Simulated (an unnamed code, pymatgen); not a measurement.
# Powder pattern of RbGeF3

Space group Pm-3m (no. 221), a = 4.4256 Å.

| site | atom | x | y | z |
| --- | --- | --- | --- | --- |
| 1a | Rb | 0 | 0 | 0 |
| 1b | Ge | 1/2 | 1/2 | 1/2 |
| 3c | F | 1/2 | 1/2 | 0 |

The structure is made up (other elements in a known structure type) and was relaxed with DFT (r2SCAN) in that symmetry; it need not be stable.

Give the powder pattern for X-rays of λ = 0.1173 Å, 2θ from 1° to 9° (lines of intensity 1 or more; no thermal factor).

```csv
2θ (°),d (Å),I,hkl
2.148,3.1294,100.0,110
2.631,2.5551,9.9,111
3.038,2.2128,49.1,200
3.720,1.8068,48.5,211
4.296,1.5647,34.9,220
4.804,1.3995,23.9,310
5.038,1.3344,3.2,311
5.262,1.2776,12.1,222
5.684,1.1828,28.9,321
6.077,1.1064,5.5,400
6.446,1.0431,14.5,"411, 330"
6.623,1.0153,1.1,331
6.795,0.9896,14.7,420
7.128,0.9435,6.8,332
7.445,0.9034,10.4,422
7.749,0.8679,15.1,"431, 510"
8.325,0.8080,7.7,521
8.599,0.7823,3.0,440
8.864,0.7590,6.1,"530, 433"
```

The strongest lines are 110 at 2.15°, 200 at 3.04° and 211 at 3.72°. Calculated with pymatgen: kinematic powder X-ray diffraction, neutral independent atoms without anomalous dispersion, Lorentz-polarisation factor of an unpolarised beam without monochromator.

Intensity goes as |F|² × multiplicity × Lorentz-polarisation factor, with F = Σ f exp(−B s²) × Σ exp 2πi(hx + ky + lz) over the elements, s = sin θ/λ (f in electrons):

| hkl | s (Å⁻¹) | Rb: f·T × phase sum | Ge: f·T × phase sum | F: f·T × phase sum | abs F | m | LP | I |
| --- | --- | --- | --- | --- | --- | --- | --- | --- |
| 110 | 0.160 | 31.24 × (1.00) | 27.12 × (1.00) | 7.39 × (-1.00) | 51.0 | 12 | 5689.7 | 100.0 |
| 420 | 0.505 | 19.09 × (1.00) | 16.16 × (1.00) | 2.83 × (3.00) | 43.8 | 24 | 566.5 | 14.7 |
| 311 | 0.375 | 22.83 × (1.00) | 19.81 × (-1.00) | 4.04 × (3.00) | 15.1 | 24 | 1032.4 | 3.2 |

For 110, |F| is 63 % of what all atoms in phase would give; for 311 it is 28 %.

Run times and hardware (RbGeF3), all on 4 threads of Intel Xeon Platinum 8375C at 2.90GHz (Ice Lake), shared host:

| program | run | level | atoms | k-mesh | cutoff | wall time |
| --- | --- | --- | --- | --- | --- | --- |
| pymatgen | X-ray powder pattern | – | – | – | – | 1.9 s |
| unnamed code | cell relaxation | r2SCAN | 5 | 6×6×6 | 500 eV | 9.5 s |

[Logs are printed without paths, hosts, clocks, repeated set-up lines and the standing remarks that a program may print on its own settings, such as how far it seeks lower states.]

[A formula made up here can match a known compound.]
